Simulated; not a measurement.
# Scatterers in a linear Zn chain, part 3 of 4

Which defect blocks the current most, and in which spin?

DFT PBE, plane waves, PAW; relaxation of a chain's period (the session's first sound run).

So far, conductance of the junction (G₀): step 5 (the open system, 18 atoms, defect CCCC set into the chain) 2.7e-4.

### 7. Relaxing the junction, 14 atoms, spin collinear, defect one Zn replaced by Pd

This step: DFT PBE, plane waves, PAW; relaxation of a junction in a chain, ends held.

System of this step: linear Zn chain, one Zn replaced by Pd. The cell holds 14 atoms: 13 Zn and 1 Pd. Its edges and angles: a = 7.500 Å, b = 7.500 Å, c = 36.267 Å, α = 90.0°, β = 90.0°, γ = 90.0°. Regions: held atoms, 8 atoms (8 Zn); free atoms, 6 atoms (5 Zn and 1 Pd). Vacuum lies along a and b. The structure's axis is c.

6 atoms at the defect are free to relax, while 8 stay where the perfect chain has them, so that the ends still repeat as a lead.

File input.yaml:

```yaml
crystal:
  lattice:
    - [7.5, 0.0, 0.0]
    - [0.0, 7.5, 0.0]
    - [0.0, 0.0, 36.2673470535]
  atoms:
    - { symbol: Zn, position: [0.5, 0.5, 0.0] }
    - { symbol: Zn, position: [0.5, 0.5, 0.070825904] }
    - { symbol: Zn, position: [0.5, 0.5, 0.141651808] }
    - { symbol: Zn, position: [0.5, 0.5, 0.212477712] }
    - { symbol: Zn, position: [0.5, 0.5, 0.283303617] }
    - { symbol: Zn, position: [0.5, 0.5, 0.354129521] }
    - { symbol: Zn, position: [0.5, 0.5, 0.424955425] }
    - { symbol: Pd, position: [0.5, 0.5, 0.5], spin: 0.6 }
    - { symbol: Zn, position: [0.5, 0.5, 0.575044575] }
    - { symbol: Zn, position: [0.5, 0.5, 0.645870479] }
    - { symbol: Zn, position: [0.5, 0.5, 0.716696383] }
    - { symbol: Zn, position: [0.5, 0.5, 0.787522288] }
    - { symbol: Zn, position: [0.5, 0.5, 0.858348192] }
    - { symbol: Zn, position: [0.5, 0.5, 0.929174096] }
magnetization:
  spin_polarized: true
kpoints:
  mp_grid: { grid: [1, 1, 2] }
scf:
  occupations: { method: fermi_dirac, width: 0.05 }
hamiltonian:
  xc: pbe
relax:
  constraints: [{ sites: [0, 1, 2, 3, 10, 11, 12, 13] }]
  f_tol: 0.03
  max_steps: 40
```

Launch:

```bash
dft run input.yaml --threads 4 --pin off --max-ram 8192MiB --backend cpu --events-out ev --progress --plain --runs-dir out
```

Numbers of over 12 decimals in the logs are rounded to 6 here.

The log of the run:

```text
Warning: crystal.symmetry: narrowed to the stabiliser of the relax constraints — unitary ops 16 → 8; lowered at sites 4, 10 (the operations that carried what is held of a site onto what its image site leaves free; the constrained walk keeps no symmetry that its constraints do not admit)
[...]
Crystal: 14 atoms, lattice volume = 2040.038 Å³
Basis set: ecut = 420 eV, 39985 PW (Γ), exchange–correlation on 108×108×486 points (8 copies of the dense FFT grid, shifted against one another)
Bands: 105, of which v1, the nominal top of the filled ones, is band 87 counted from 1 (86 counted from 0)
Symmetry: 8 space group operations
k-points: 2
[...]
Starting moments: Σ|m| = 0.6 μB on 1 of 14 sites
[...]
SCF iter   1: F=—  HF=-50107.231497 eV  |F-HF|=—  |Δ(HF+E_count)|=         —  Δρ=7.10e-3 (↑7.10e-3 ↓5.26e-3)  dr2=9.71e0  dr2_m=1.91e-1  M=0.065 μB ∫|m|=0.153 μB  β_m=0.30  ethr=3.10e-3  ⟨swp⟩=15.5  Hψ=2106  notcnv=0
[...]
SCF iter  18: F=-50105.966898 eV  HF=-50105.966898 eV  |F-HF|=5.67e-8  |Δ(HF+E_count)|=   2.33e-7  Δρ=1.60e-6 (↑1.60e-6 ↓1.39e-6)  dr2=1.15e-7  dr2_m=3.40e-8  M=0.003 μB ∫|m|=0.003 μB  ethr=7.03e-10  ⟨swp⟩=3.0  Hψ=1099  notcnv=0
[...]
SCF 1 converged in 18 iterations: F = -50105.966898 eV  dr2 = 1.15e-7
[...]
relax step   1: F+E_penalty+E_count = -50105.96689755 eV  Δ(F+E_penalty+E_count) = +0.000e0 eV  max|allowed force component| = 1.170e0 eV/Å  Δτ_max = 0.0000 Å  (18 SCF iters, dr2 threshold 2.25e-5 eV, accepted)
[...]
Starting moments: Σ|m| = 0.6 μB on 1 of 14 sites; this step starts from the density that it was given
[...]
SCF iter   1: F=—  HF=-50106.332778 eV  |F-HF|=—  |Δ(HF+E_count)|=         —  Δρ=7.91e-4 (↑7.90e-4 ↓7.91e-4)  dr2=8.18e-2  dr2_m=1.24e-4  M=0.002 μB ∫|m|=0.004 μB  β_m=0.30  ethr=4.53e-5  ⟨swp⟩=2.0  Hψ=1657  notcnv=0  defer=2
[...]
spin=Collinear: Resta preconditioning applied to the charge; magnetization (m = ρ↑ − ρ↓) channel mixes plain (no charge-response kernel on spin).
SCF iter   2: F=—  HF=-50106.350656 eV  |F-HF|=—  |Δ(HF+E_count)|=   1.79e-2  Δρ=8.71e-4 (↑8.71e-4 ↓8.70e-4)  dr2=1.17e0  dr2_m=6.51e-5  M=0.003 μB ∫|m|=0.005 μB  β_m=0.10  ethr=4.53e-5  ⟨swp⟩=2.8  Hψ=513  notcnv=0  defer=2  recentre
[...]
SCF iter   9: F=-50106.322873 eV  HF=-50106.322885 eV  |F-HF|=1.19e-5  |Δ(HF+E_count)|=   1.91e-5  Δρ=7.56e-6 (↑7.52e-6 ↓7.56e-6)  dr2=1.64e-5  dr2_m=5.91e-9  M=0.000 μB ∫|m|=0.001 μB  ethr=4.92e-8  ⟨swp⟩=2.5  Hψ=1184  notcnv=0
[...]
SCF 2 converged in 9 iterations: F = -50106.322873 eV  dr2 = 1.64e-5
relax step   2: F+E_penalty+E_count = -50106.32287305 eV  Δ(F+E_penalty+E_count) = -3.560e-1 eV  max|allowed force component| = 6.101e-1 eV/Å  Δτ_max = 0.1978 Å  (9 SCF iters, dr2 threshold 8.56e-5 eV, accepted)
SCF iter   1: F=—  HF=-50106.403544 eV  |F-HF|=—  |Δ(HF+E_count)|=         —  Δρ=7.71e-4 (↑7.68e-4 ↓7.71e-4)  dr2=5.38e-2  dr2_m=3.36e-4  M=0.000 μB ∫|m|=0.006 μB  β_m=0.30  ethr=4.31e-4  ⟨swp⟩=6.0  Hψ=1363  notcnv=0  defer=2
[...]
SCF iter  11: F=-50106.395061 eV  HF=-50106.395061 eV  |F-HF|=2.88e-7  |Δ(HF+E_count)|=   7.19e-7  Δρ=1.80e-6 (↑1.80e-6 ↓1.71e-6)  dr2=2.39e-7  dr2_m=4.73e-9  M=0.000 μB ∫|m|=0.001 μB  ethr=1.34e-8  ⟨swp⟩=3.0  Hψ=905  notcnv=0
[...]
SCF 3 converged in 11 iterations: F = -50106.395061 eV  dr2 = 2.39e-7
relax step   3: F+E_penalty+E_count = -50106.39506131 eV  Δ(F+E_penalty+E_count) = -7.219e-2 eV  max|allowed force component| = 4.114e-1 eV/Å  Δτ_max = 0.1912 Å  (11 SCF iters, dr2 threshold 2.33e-5 eV, accepted)
[...]
relax step   4: F+E_penalty+E_count = -50106.41466168 eV  Δ(F+E_penalty+E_count) = -1.960e-2 eV  max|allowed force component| = 2.731e-2 eV/Å  Δτ_max = 0.0707 Å  (9 SCF iters, dr2 threshold 4.60e-5 eV, accepted)
[...]
SCF iter  10: F=-50106.414662 eV  HF=-50106.414662 eV  |F-HF|=1.89e-10  |Δ(HF+E_count)|=   2.07e-9  Δρ=5.95e-8 (↑5.95e-8 ↓5.76e-8)  dr2=2.85e-10  dr2_m=2.95e-11  M=0.000 μB ∫|m|=0.000 μB  ethr=1.00e-12  ⟨swp⟩=1.0  Hψ=1192  notcnv=0
[...]
SCF 5 converged in 10 iterations: F = -50106.414662 eV  dr2 = 2.85e-10
relax step   5: F+E_penalty+E_count = -50106.41466219 eV  Δ(F+E_penalty+E_count) = -5.065e-7 eV  max|allowed force component| = 2.734e-2 eV/Å  Δτ_max = 0.0000 Å  (10 SCF iters, accepted)
SCF converged after 10 iterations
Magnetization: 0.0000 μB (87.0000 up, 87.0000 down)
Absolute magnetization: 0.0001 μB (∫|ρ↑−ρ↓|, with the PAW one-centre terms)
[...]
Per-site moments (μB) at R_I (Å): [(-2.1598836056768255e-8, 1.059575), (-3.2694633310751165e-7, 1.059575), (-6.37318888924997e-7, 1.059575), (-9.395704614064162e-7, 1.059575), (-1.1525372950941393e-6, 1.112363), (-1.1824789925268587e-6, 1.097752), (-5.875144565813933e-7, 0.998557), (3.4915410761267317e-7, 0.998557), (7.394675447048041e-7, 0.999066), (1.4592702596165305e-6, 1.100254), (1.2429224582496483e-6, 1.059575), (9.073852465246081e-7, 1.059575), (5.846665229554176e-7, 1.059575), (2.8185375215101206e-7, 1.059575)]
Free energy (F): -50106.414662 eV
[...]
Internal energy: -50106.326626 eV  (E = F + TS)
E sigma→0 (E₀):  -50106.370644 eV
Entropy (-TS):   -0.088036 eV (-6.288 meV/atom)
Fermi energy:    -1.302942 eV
[...]
--- Forces (eV/Å), atoms counted from 1 ---
  atom   1  Zn    -0.00000000     0.00000000    -0.00875739
  atom   2  Zn     0.00000000     0.00000000    -0.03667776
  atom   3  Zn     0.00000000     0.00000000    -0.05312890
  atom   4  Zn    -0.00000000     0.00000000     0.27676633
  atom   5  Zn     0.00000000     0.00000000     0.00851214
  atom   6  Zn     0.00000000     0.00000000     0.02734056
  atom   7  Zn     0.00000000     0.00000000     0.01711559
  atom   8  Pd     0.00000000     0.00000000     0.01091818
  atom   9  Zn     0.00000000     0.00000000    -0.00420386
  atom  10  Zn     0.00000000     0.00000000    -0.01653633
  atom  11  Zn     0.00000000     0.00000000    -0.33146086
  atom  12  Zn     0.00000000     0.00000000     0.04729048
  atom  13  Zn     0.00000000     0.00000000     0.04292973
  atom  14  Zn     0.00000000     0.00000000     0.01989264
  max |Σ_I F_I| component: 5.36e-7 eV/Å
--- Relaxed structure (5 steps of the walk, 5 accepted, 0 SCFs on fresh bases) ---
  F+E_penalty+E_count = -50106.41466219 eV   max|allowed force component| = 2.734e-2 eV/Å
  atoms:
    - { symbol: Zn, position: [0.5, 0.5, 0.0] }
    - { symbol: Zn, position: [0.5, 0.5, 0.070825904] }
    - { symbol: Zn, position: [0.5, 0.5, 0.141651808] }
    - { symbol: Zn, position: [0.5, 0.5, 0.212477712] }
    - { symbol: Zn, position: [0.5, 0.5, 0.286832] }
    - { symbol: Zn, position: [0.5, 0.5, 0.361463] }
    - { symbol: Zn, position: [0.5, 0.5, 0.434840] }
    - { symbol: Pd, position: [0.5, 0.5, 0.501587] }
    - { symbol: Zn, position: [0.5, 0.5, 0.568369] }
    - { symbol: Zn, position: [0.5, 0.5, 0.641914] }
    - { symbol: Zn, position: [0.5, 0.5, 0.716696383] }
    - { symbol: Zn, position: [0.5, 0.5, 0.787522288] }
    - { symbol: Zn, position: [0.5, 0.5, 0.858348192] }
    - { symbol: Zn, position: [0.5, 0.5, 0.929174] }
```

It took 85 s on 4 threads of Arm Neoverse V2, shared host; peak memory 3.9 GiB; 5.5 min of CPU time.

Relaxation path:

```tsv
step	energy less that of the first step (eV)	largest force component (eV/Å)
1	0.0000	1.1702
2	-0.3560	0.6101
3	-0.4282	0.4114
4	-0.4478	0.0273
5	-0.4478	0.0273
```

The atoms that moved most (Å):

```tsv
atom	dx	dy	dz	length
Zn7	0.000	0.000	0.358	0.358
Zn6	0.000	0.000	0.266	0.266
Zn9	0.000	0.000	-0.242	0.242
Zn10	0.000	0.000	-0.144	0.144
Zn5	0.000	0.000	0.128	0.128
Pd8	0.000	0.000	0.058	0.058
```

Numbers from this step:

```yaml
energy_at_zero_smearing: -50106.3706 eV
```

The largest force component on a free atom ends at 0.027 eV/Å, under the limit of 0.03. Pd ends nearest to Zn at 2.42 Å and Zn at 2.42 Å.

### 8. Transmission, 14 atoms, defect one Zn replaced by Pd

This step: DFT PBE, plane waves, PAW; transmission of a junction in a chain.

The transmission is computed for this geometry in the same way.

File input.yaml:

```yaml
crystal:
  lattice:
    - [7.5, 0.0, 0.0]
    - [0.0, 7.5, 0.0]
    - [0.0, 0.0, 36.2673470535]
  atoms:
    - { symbol: Zn, position: [0.5, 0.5, 0.0] }
    - { symbol: Zn, position: [0.5, 0.5, 0.070825904] }
    - { symbol: Zn, position: [0.5, 0.5, 0.141651808] }
    - { symbol: Zn, position: [0.5, 0.5, 0.212477712] }
    - { symbol: Zn, position: [0.5, 0.5, 0.2868321258] }
    - { symbol: Zn, position: [0.5, 0.5, 0.3614625425] }
    - { symbol: Zn, position: [0.5, 0.5, 0.4348402983] }
    - { symbol: Pd, position: [0.5, 0.5, 0.5015874905] }
    - { symbol: Zn, position: [0.5, 0.5, 0.5683687144] }
    - { symbol: Zn, position: [0.5, 0.5, 0.6419137002] }
    - { symbol: Zn, position: [0.5, 0.5, 0.716696383] }
    - { symbol: Zn, position: [0.5, 0.5, 0.787522288] }
    - { symbol: Zn, position: [0.5, 0.5, 0.858348192] }
    - { symbol: Zn, position: [0.5, 0.5, 0.929174096] }
kpoints:
  mp_grid: { grid: [1, 1, 4] }
scf:
  occupations: { method: fermi_dirac, width: 0.05 }
hamiltonian:
  xc: pbe
output:
  transmission:
    e_range: [-2, 2]
    de: 0.035
    kmesh: [1, 1]
    reduced_basis: true
    leads: [[13, 0]]
  dos: { projected: true, e_range: [-4, 3] }
  write_potential: true
  write_density: true
  volumetric_format: npy
```

The log of the run:

```text
[...]
Crystal: 14 atoms, lattice volume = 2040.038 Å³
Basis set: ecut = 420 eV, 39985 PW (Γ)
Bands: 105, of which v1, the nominal top of the filled ones, is band 87 counted from 1 (86 counted from 0)
Symmetry: 8 space group operations
[...]
k-points: 3 of 4 (time reversal used)
[...]
SCF iter   1: F=—  HF=-50106.872527 eV  |F-HF|=—  |Δ(HF+E_count)|=         —  Δρ=3.57e-3  dr2=4.09e0  ethr=1.77e-3  ⟨swp⟩=16.0  Hψ=1621  notcnv=0
[...]
SCF iter  12: F=-50106.439050 eV  HF=-50106.439050 eV  |F-HF|=3.50e-8  |Δ(HF+E_count)|=   1.42e-7  Δρ=7.87e-7  dr2=4.48e-8  ethr=5.75e-11  ⟨swp⟩=12.3  Hψ=1084  notcnv=0
SCF 1 converged in 12 iterations: F = -50106.439050 eV  dr2 = 4.48e-8
[...]
transmission: 46 of 276 steps passed
transmission: 92 of 276 steps passed
[...]
transmission: 276 of 276 steps passed
[...]
Second SCF, for the conductance: iteration 1, dr2 9.609e-2 eV
Second SCF, for the conductance: iteration 2, dr2 1.425e-2 eV
Second SCF, for the conductance: iteration 3, dr2 4.839e-3 eV
Second SCF, for the conductance: iteration 4, dr2 8.217e-4 eV
Second SCF, for the conductance: iteration 5, dr2 8.407e-5 eV
Second SCF, for the conductance: iteration 6, dr2 2.803e-5 eV
Second SCF, for the conductance: iteration 7, dr2 1.228e-6 eV
Second SCF, for the conductance: iteration 8, dr2 6.850e-7 eV
Second SCF, for the conductance: iteration 9, dr2 1.834e-7 eV
Second SCF, for the conductance: iteration 10, dr2 5.073e-8 eV
transmission: 46 of 276 steps passed
transmission: 92 of 276 steps passed
[...]
transmission: 276 of 276 steps passed
SCF converged after 12 iterations
Free energy (F): -50106.439050 eV
[...]
Internal energy: -50106.364223 eV  (E = F + TS)
E sigma→0 (E₀):  -50106.401636 eV
Entropy (-TS):   -0.074827 eV (-5.345 meV/atom)
Fermi energy:    -1.310541 eV
[...]
--- Band table (eV) ---
  k-point 0: bands = [... 83 lower, -2.2782, -1.8145, -1.8079, -1.4821, -1.1573, -1.1573, -0.9510, -0.9510, ... 14 higher]
  k-point 1: bands = [... 83 lower, -2.0172, -1.8145, -1.8079, -1.4483, -1.1572, -1.1572, -0.9818, -0.9515, ... 14 higher]
  k-point 2: bands = [... 83 lower, -1.8950, -1.8145, -1.8079, -1.3555, -1.1852, -1.1571, -1.1571, -0.9521, ... 14 higher]
--- Transmission ---
  basis      : 497 plane waves across, 46 finite elements along
  points     : 1, standing for a mesh of 1 x 1
  filling    : by the input's occupations and mesh, since a second SCF (10 iterations) under fermi_dirac of width 0.025852 eV on a mesh of 1 x 1 x 10 was given up (it leaves the leads farther from neutral, as where the junction pins its level). The conductance of leads with a gap can be off by orders of magnitude
[...]
filled         : 39.4 meV over the level at which it is neutral
    channels       : 0.000000e0 a spin
[...]
slowest decay  : 0.0238 /Å at (0.0000, 0.0000)
  junction   : crystal 0 to crystal 0, -0.59 to 33.11 Å
    transmission   : 0.000000e0 a spin
[...]
conductance    : 1.7449e10 S/m² at 300 K (1.7655e10 on every other energy)
[...]
resistance     : 5.7231e1 Ω µm² beyond half of each lead's own
```

The job ended after 2.4 min (4 threads; peak memory 4.3 GiB; 9 min of CPU time).

This step gave:

```
energy at zero smearing                                         : -50106.4016 eV
transmission at the energy nearest the Fermi level, one spin    : 0
channels at the energy nearest the Fermi level, one spin        : 0
step of the lead's Hamiltonian                                  : 17.8 meV
slowest decay in the lead at the energy nearest the Fermi level : 0.0238 Å⁻¹
conductance of the junction                                     : 1.27e-4 G₀
```

Table of transmission, one spin by energy, zero at the Fermi level:

```tsv
energy (eV)	transmission, one spin
-2.00	0.996
-1.90	0.998
-1.79	0.997
-1.69	0.993
-1.58	0.985
-1.48	0.977
-1.37	0.970
-1.23	0.968
-1.12	0.976
-1.02	0.988
-0.92	0.997
-0.81	0.970
-0.70	0.846
-0.60	0.578
-0.49	0.263
-0.39	0.0650
-0.28	0.00230
-0.18	0.00726
-0.07	0
-0.01	0
0.07	0
0.17	1.0e-5
0.28	3.6e-5
0.38	1.0e-4
0.48	2.8e-4
0.59	0.0267
0.69	0.141
0.80	0.240
0.91	0.334
1.01	0.429
1.11	0.526
1.22	0.626
1.36	0.764
1.47	0.871
1.57	0.983
1.68	1.10
1.78	1.22
1.89	1.35
1.99	1.49
```

The open channels of the lead, one spin by energy, zero at the Fermi level:

energy (eV), open channels of the lead, one spin and a bar:
```
    -2.00       1.00 ########
    -1.90       1.00 ########
    -1.79       1.00 ########
    -1.69       1.00 ########
    -1.58       1.00 ########
    -1.48       1.00 ########
    -1.37       1.00 ########
    -1.23       1.00 ########
    -1.12       1.00 ########
    -1.02       1.00 ########
    -0.92       1.00 ########
    -0.81       1.00 ########
    -0.70       1.00 ########
    -0.60       1.00 ########
    -0.49       1.00 ########
    -0.39       1.00 ########
    -0.28       1.00 ########
    -0.18       1.00 ########
    -0.07       0.00 
    -0.01       0.00 
     0.07       0.00 
     0.17       2.00 ###############
     0.28       2.00 ###############
     0.38       2.00 ###############
     0.48       2.00 ###############
     0.59       3.00 ######################
     0.69       3.00 ######################
     0.80       3.00 ######################
     0.91       3.00 ######################
     1.01       3.00 ######################
     1.11       3.00 ######################
     1.22       3.00 ######################
     1.36       3.00 ######################
     1.47       3.00 ######################
     1.57       3.00 ######################
     1.68       3.00 ######################
     1.78       4.00 ##############################
     1.89       4.00 ##############################
     1.99       4.00 ##############################
```

Projected DOS an atom over height of the atomic layer and energy from the Fermi level. Layers: Zn Zn Zn Zn Zn Zn Zn Pd Zn Zn Zn Zn Zn Zn (hydrogen named only where alone); broadened by a Gaussian of 0.15 eV, since few k-points sample the long cell.

Ten even steps from '0' (0.0 states/eV) to '9' (9.2 states/eV), each cell a mean:
```
00000000000000
00000000000000
00000000000000
00000000000000
00000000000000
00000000000000
00000002000000
00000009000000
00000008000000
00000006000000
00000009000000
00000002000000
00000000000000
00000000000000
00000000000000
00000000000000
00000000000000
00000000000000
00000000000000
00000000000000
00000000000000
00000010100000
```
Columns: height of the atomic layer (Å) from 0 to 33.7 (not evenly spaced); rows upwards: energy from the Fermi level (eV) from -3.98 to 1.47.

The conductance is 1.3e-4 G₀, with 0 channels a spin open in the lead; the transmission at the nearest energy alone would give 0 G₀, so T(E) varies within the thermal window. The lead's Hamiltonian steps by 17.8 meV, which the program lets pass, though it counts in the error estimate. The largest term of the program's error estimate is 335 %.

(Part 3 of 4 ends here.)

[Logs are printed without paths, hosts, clocks, repeated set-up lines and the standing remarks that a program may print on its own settings, such as how far it seeks lower states.]

[Hosts, paths, dates, database ids (printed as entryN), source tags and the programs' standing remarks are cut or masked in the printed files.]
